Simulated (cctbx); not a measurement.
**TaTi3Al2C2: as given, inverted or twinned?**

Space group P3m1 (no. 156), a = 3.0920 Å, b = 3.0920 Å, c = 13.9050 Å, α = 90.00°, β = 90.00°, γ = 120.00°.

```
atom  mult.    x    y       z  Ueq (Å²)
 Ta1      1    0    0  0.4133    0.0082
 Ti1      1    0    0  0.0796    0.0155
 Ti2      1  2/3  1/3  0.9147    0.0136
 Ti3      1  2/3  1/3  0.5895    0.0153
 Al1      1  2/3  1/3  0.2471    0.0165
 Al2      1    0    0  0.7544    0.0178
  C1      1  1/3  2/3  0.0011    0.0176
  C2      1  1/3  2/3  0.5023    0.0197
```

The model was made for the exercise: a known structure type with other elements put in, its volume estimated, not relaxed; displacement parameters are assumed.

Data sets are simulated with cctbx and refined with Bijvoet mates kept apart; Flack x is then fitted as the share of an inverted twin with the atoms fixed, Hooft y from the Bijvoet differences. The group is acentric but holds improper operations, so there is an absolute structure (orientation) and no hand.

Untwinned crystal. What Flack and Hooft values should come out?

```
  λ (Å)  extinction (unmodelled)  d min (Å)  top counts  error (%)     model      R1  Flack x   s.u.  Hooft y   s.u.  pairs
0.71073                        0       0.77        5000          6  as given  0.0155     0.02   0.03    0.021  0.035    134
0.71073                        0       0.77        5000          6  inverted  0.0325     0.85   0.04    0.884  0.037    134
1.54184                        0       0.83       40000          2  as given  0.0059    0.007  0.011    0.006  0.011    114
```

With Mo Kα, x is within 3 s.u. of 0, so the absolute structure is right. With Cu Kα, x is within 3 s.u. of 0, so the absolute structure is right. Inverting the model turns x into about 1 − x.

A further crystal gives:

```
 λ (Å)  extinction (unmodelled)  d min (Å)  top counts  error (%)     model      R1  Flack x   s.u.  Hooft y   s.u.  pairs
0.7749                      0.1        0.7       40000          4  as given  0.0152    0.273  0.015    0.276  0.015    180
```

**Question.** What is it?

It was simulated as an inversion twin with a fraction 0.3 of the inverted domain. Flack x is over 3 s.u. from both 0 and 1 and reads that fraction.

Wall times in the study that this comes from, which may hold more runs than are used here (cctbx, TaTi3Al2C2), all on 1 thread of Arm Neoverse V2, shared host:

| run | runs | wall time |
| --- | --- | --- |
| simulated reflections | 3 | 0.27 to 0.29 s each |
| refinement | 3 | 0.6 to 0.68 s each |
| refinement (altered settings) | 1 | 0.72 s |

[Logs are printed without paths, hosts, clocks, repeated set-up lines and the standing remarks that a program may print on its own settings, such as how far it seeks lower states.]
